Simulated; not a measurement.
# Relaxing CaS/ZrS superlattice along [001] (32 atoms), part 2 of 2

How does CaS/ZrS superlattice along [001] (32 atoms) relax, and what do bonds and levels look like afterwards?

Kohn-Sham DFT, PBE, PAW (set soft_2), plane waves.

The cell: 8 Ca, 16 S and 8 Zr. The cell is under 6 Å thick along two periodic directions. The host structure and its lattice constant were typed by rule, without a check against the phase diagram.

So far. Step 2 (Cell and atoms relaxed): The relaxation changed the energy by -78.8 meV/atom, and atoms moved by 0.29 Å r.m.s., 0.43 Å at most.

### 4. Single point at the relaxed geometry

The electronic structure is read at the final geometry, in a run of its own.

input.yaml

```yaml
crystal:
  lattice:
    - [3.79778, 0.00087, 0.00069]
    - [0.00087, 3.91186, -0.05345]
    - [0.00836, -0.64923, 43.86624]
  atoms:
    - { symbol: Ca, position: [0.99776, 0.92999, 0.00485] }
    - { symbol: S, position: [0.49773, 0.4288, 0.00266] }
    - { symbol: Ca, position: [0.49741, 0.44966, 0.07018] }
    - { symbol: S, position: [0.99742, 0.94971, 0.07021] }
    [... 22 atom lines left out ...]
    - { symbol: Zr, position: [0.49915, 0.40883, 0.81988] }
    - { symbol: S, position: [0.99914, 0.93579, 0.82726] }
    - { symbol: Zr, position: [0.0002, 0.07398, 0.88697] }
    - { symbol: S, position: [0.49986, 0.54207, 0.88007] }
    - { symbol: Zr, position: [0.49813, 0.39733, 0.93864] }
    - { symbol: S, position: [0.9982, 0.91254, 0.94275] }
kpoints:
  mp_grid: { grid: [4, 4, 1] }
hamiltonian:
  xc: pbe
scf:
  occupations: { method: fermi_dirac, width: 0.025 }
output:
  forces: true
  stress: true
  populations: true
  dos:
    method: { smearing: { sigma: 0.1 } }
    de: 0.1
    projected:
      site_lists:
        Ca: [Ca]
        S: [S]
        Zr: [Zr]
        CaS: [0, 1, 2, 3, 4, 5, 6, 7, 8, 9, 10, 11, 12, 13, 14, 15]
        ZrS: [16, 17, 18, 19, 20, 21, 22, 23, 24, 25, 26, 27, 28, 29, 30, 31]
  eigenvalues: true
  write_density: true
  write_potential: true
  volumetric_format: npy
  elf: true
```

Command:

```sh
dft run input.yaml --threads 4 --pin off --max-ram 8192MiB --backend cpu --events-out ev --progress --plain --runs-dir out
```

Numbers of over 12 decimals in the logs are rounded to 6 here.

What it wrote:

```text
[...]
Crystal: 32 atoms, lattice volume = 651.562 Å³
Basis set: ecut = 420 eV, 12807 PW (Γ), exchange–correlation on 54×54×600 points (8 copies of the dense FFT grid, shifted against one another)
Bands: 168, of which v1, the nominal top of the filled ones, is band 136 counted from 1 (135 counted from 0)
Symmetry: 1 space group operations
[...]
k-points: 10 of 16 (time reversal used)
[...]
SCF iter   1: F=—  HF=-62494.897493 eV  |F-HF|=—  |Δ(HF+E_count)|=         —  Δρ=4.28e-3  dr2=9.62e-1  ethr=1.77e-3  ⟨swp⟩=8.2  Hψ=7816  notcnv=0  defer=53
[...]
SCF iter  22: F=-62494.825804 eV  HF=-62494.825804 eV  |F-HF|=1.15e-8  |Δ(HF+E_count)|=   9.58e-9  Δρ=1.17e-6  dr2=2.24e-8  ethr=3.68e-11  ⟨swp⟩=6.8  Hψ=8276  notcnv=0
SCF 1 converged in 22 iterations: F = -62494.825804 eV  dr2 = 2.24e-8
[...]
SCF converged after 22 iterations
Free energy (F): -62494.825804 eV
[...]
Internal energy: -62494.802960 eV  (E = F + TS)
E sigma→0 (E₀):  -62494.814382 eV
Entropy (-TS):   -0.022844 eV (-0.714 meV/atom)
Fermi energy:    11.029494 eV
[...]
--- Forces (eV/Å), atoms counted from 1 ---
  atom   1  Ca    -0.00038587     0.00262040     0.00108234
  atom   2  S      0.00111233    -0.00282515     0.00191167
  atom   3  Ca     0.00147519    -0.00218034    -0.00138439
  atom   4  S      0.00118726    -0.00100631     0.00155968
  atom   5  Ca     0.00085157    -0.00109224     0.00022337
  atom   6  S      0.00093108    -0.00096960    -0.00102259
  atom   7  Ca     0.00038065    -0.00035795     0.00107025
  atom   8  S      0.00047760    -0.00000496     0.00032202
  atom   9  Ca     0.00009435     0.00014055    -0.00157417
  atom  10  S      0.00005475     0.00009381     0.00178772
  atom  11  Ca    -0.00056872     0.00056788    -0.00154295
  atom  12  S     -0.00055876     0.00067803     0.00172541
  atom  13  Ca    -0.00079353     0.00100865     0.00195839
  atom  14  S     -0.00062213     0.00028218    -0.00161731
[...]
atom  31  Zr    -0.00062875    -0.00440544    -0.00953008
  atom  32  S      0.00156045     0.00044770     0.00069636
  max |Σ_I F_I| component: 1.26e-5 eV/Å
--- Stress (GPa, compression-positive) ---
        0.008118      -0.015389      -0.015705
       -0.015389      -0.011375       0.005752
       -0.015705       0.005752      -0.036627
  P = ⅓ Tr σ = -0.0133 GPa (-0.133 kbar)
--- Band table (eV; the first three rows and the last of 10) ---
[...]
--- Löwdin populations: 32 sites ---
  site symbol       q [e]
     0     Ca      8.4166
     1      S      7.1210
     2     Ca      8.4230
[...]
31      S      6.3662
  spilling = 0.012377 (of n_electrons = 272.000000)
```

It took 50 s on 4 threads of Intel Xeon 6975P-C (Granite Rapids), shared host; peak memory 2.6 GiB; 3.1 min of CPU time.

In the SCF lines HF is the Harris–Foulkes energy and dr2 the Hartree energy of the density residual, in eV; the loop may stop once dr2 is under the threshold and the program's other checks hold. Hψ counts applications of the Hamiltonian.

Read from the output:

```yaml
free_energy: -62494.8258 eV
free_energy_per_atom: -1952.9633 eV/atom
scf_cycles: 22
pressure: -0.01329 GPa
r_m_s_force_component: 0.00402 eV/Å
longest_force: 0.01554 eV/Å
fermi_energy: 11.03 eV
levels_partly_filled_by_over_2_per_cent: 10
spilling_of_the_projection: 0.01238
```

By region:

```csv
region,atoms,mean length of the force (eV/Å)
CaS,16,0.002
ZrS,16,0.009
```

Density of states as counts of states in windows of 0.5 eV (from the Fermi level), total and the larger projections:

```csv
from (eV),to (eV),total,ZrS,S p,Zr d,CaS
-10,-7.5,0.0,0.0,0.0,0.0,0.0
-7.5,-7,0.7,0.7,0.5,0.2,0.0
-7,-6.5,3.8,3.8,2.5,0.8,0.0
-6.5,-6,7.4,7.2,5.1,1.3,0.1
-6,-5.5,7.1,6.2,5.2,1.2,0.9
-5.5,-5,11.5,9.1,8.4,2.2,2.3
-5,-4.5,18.2,9.9,14.1,2.4,8.0
-4.5,-4,12.7,7.1,10.4,1.4,5.2
-4,-3.5,17.5,3.1,15.7,0.5,13.5
-3.5,-3,12.7,1.0,11.8,0.2,11.1
-3,-2.5,3.9,0.3,3.5,0.3,3.4
-2.5,-2,1.1,0.4,0.7,0.4,0.7
-2,-1.5,1.4,1.3,0.1,1.2,0.0
-1.5,-1,4.4,4.1,0.4,3.7,0.1
-1,-0.5,4.8,4.5,0.4,4.0,0.1
-0.5,0,4.6,4.3,0.4,3.9,0.0
0,0.5,6.0,5.0,0.5,4.5,0.0
0.5,1,6.2,4.9,0.3,4.4,0.0
1,1.5,11.4,7.8,0.5,6.9,0.2
1.5,2,16.1,11.4,1.0,9.6,0.3
```

Between -26 and -10 eV lie 80 more states.

The stored curve holds about 192 of the 272 electrons; the rest, give or take the few that broadening carries across the Fermi level, lie in deeper levels below its range.

The levels nearest the highest filled one (over half full), pooled over k-points and spins:

```csv
level less the highest filled one (eV),occupation
-0.171,2.00
-0.127,1.99
-0.0952,1.97
-0.0904,1.97
-0.083,1.96
0,1.24
0.0191,0.858
0.0193,0.855
0.0231,0.782
0.024,0.764
0.059,0.265
0.0766,0.14
```

Planar average of the electrostatic potential energy along the normal, with the Fermi level as zero, after a running mean with a triangular window 4 Å wide at its base:

```csv
height (Å),potential energy (eV)
0.0,-6.55
1.3,-4.77
2.5,-5.80
3.8,-5.45
5.0,-4.84
6.3,-6.27
7.5,-4.48
8.8,-6.47
9.9,-4.76
11.3,-5.79
12.4,-5.59
13.7,-4.92
15.1,-6.18
16.2,-4.52
17.5,-6.60
18.7,-4.83
20.0,-5.99
21.2,-5.92
22.5,-6.97
23.7,-9.00
25.0,-8.71
26.2,-8.21
27.5,-7.19
28.7,-8.94
30.0,-8.69
31.3,-8.25
32.5,-6.92
33.8,-8.90
34.9,-8.64
36.3,-8.62
37.4,-6.95
38.7,-8.75
39.9,-8.60
41.2,-8.87
42.4,-6.10
43.7,-6.42
```

ELF in the cb plane at fractional x = 0.000, with atoms of Ca and S and Zr within 0.2 Å of it. It is the smooth field of the valence electrons, not physical close to the nuclei.

Ten even steps from '0' (0.02) to '9' (0.86), each cell a mean:
```
99713999940599889961278972497117952689843882
99500366300379999731012211489789941133313797
86200000000146776310000001269999620000012589
31000000000001111000111111125775200011111257
00000000000000111000111011222221000111122222
32000000000035665311110012332111000100023421
87300012000379999741146532344443211255423343
99611699720599989961388883147887511798951367
99714999960598316971582384179889822852761489
79715999960598206972595683288328943864862795
```
Columns run along c (16.0 Å, from fractional 0.35 to 0.71 of the cell), rows up along b (3.9 Å). Atoms in or near the plane, at fractional coordinates: Ca at (0.40, 0.05), S at (0.47, 0.07), Zr at (0.53, 0.10), S at (0.59, 0.95), Zr at (0.65, 0.09), S at (0.71, 0.95).

Electrostatic potential energy in the cb plane at fractional x = 0.000, with atoms of Ca and S and Zr within 0.2 Å of it. With pseudopotentials it is smooth inside the atoms' cores, unlike the true potential.

Values in eV, 6 rows by 16 columns, each cell a mean:
```
-40   3 -11 -20   8 -21 -30   8 -14 -14   9 -23 -17  10 -14  -5
-10   9   6   1  12   3   0  11   8   8  12   5   7  12  10  11
 10  12  12  12  13  12  12  13  12  12  13  12  12  13  12  12
 12  13  12  12  13  12  12  13  12  12  13  11  11  13  12  12
  5  11  10   7  12   5   1  11   5   4  11  -3  -2  11  -3   2
-28   6  -6 -19   9 -19 -29   8 -15 -16   8 -31 -25   8 -20 -13
```
Columns run along c (16.0 Å, from fractional 0.00 to 0.36 of the cell; values clipped at the 3rd and 97th percentile), rows up along b (3.9 Å). Atoms in or near the plane, at fractional coordinates: Ca at (0.00, 0.93), S at (0.07, 0.95), Ca at (0.14, 0.97), S at (0.20, 0.99), Ca at (0.27, 0.01), S at (0.34, 0.03).

Within 0.4 eV of the Fermi level the largest share is Zr d (89 % of the projected weight).

The surroundings of S10, picked at random, nearest first, numbered as they follow in the input and with coordinates relative to it.

```csv
atom,x,y,z,distance (Å),bonds
S10,0.00,0.00,0.00,0.00,6
Ca9,-1.90,1.96,-0.03,2.73,6
Ca9,1.90,-1.96,0.03,2.73,6
Ca9,1.90,1.96,-0.03,2.73,6
Ca9,-1.90,-1.96,0.03,2.73,6
Ca11,0.00,0.03,2.90,2.90,6
Ca7,0.00,-0.03,-2.91,2.91,6
S10,-3.80,0.00,0.00,3.80,6
S10,3.80,0.00,0.00,3.80,6
S10,0.00,-3.91,0.05,3.91,6
```

The column of bonds counts only the pairs S-Ca within 3.33 Å, S-Zr within 3.23 Å; other neighbours, such as metal atoms beside each other in a compound, aren't counted, and periodic images can show an atom twice.

### 5. Summary of results

| Quantity | Value |
| --- | --- |
| energy change in the relaxation | -78.82 meV/atom |
| r.m.s. displacement | 0.288 Å |
| largest displacement | 0.431 Å |
| free energy per atom | -1952.9633 eV/atom |
| density | 3.984 g/cm³ |
| pressure | -0.01329 GPa |
| r.m.s. force component | 0.00402 eV/Å |
| wall time of the 2 DFT runs | 5.8 min |

What this shows: Relaxation lowers the energy by 78.8 meV/atom and moves atoms by 0.29 Å r.m.s. Displacements are taken in the final cell, so they leave out its strain. By the final cutoffs no bond was broken or made. The cell grew by 4.8 % in volume. First to last step the energy falls by 2.522 eV, across changes of basis; the largest move, 0.43 Å, is that of Zr19. By these cutoffs all Ca atoms have 6, all S atoms have 6 and all Zr atoms have 6 bonded neighbours. 10 levels are partly filled, by over 2 % (on the run's k-points): no clear gap opens at this level. Levels of broken or missing bonds inside a gap of the host would look the same.

[Logs are printed without paths, hosts, clocks, repeated set-up lines and the standing remarks that a program may print on its own settings, such as how far it seeks lower states.]

[Hosts, paths, dates, database ids (printed as entryN), source tags and the programs' standing remarks are cut or masked in the printed files.]
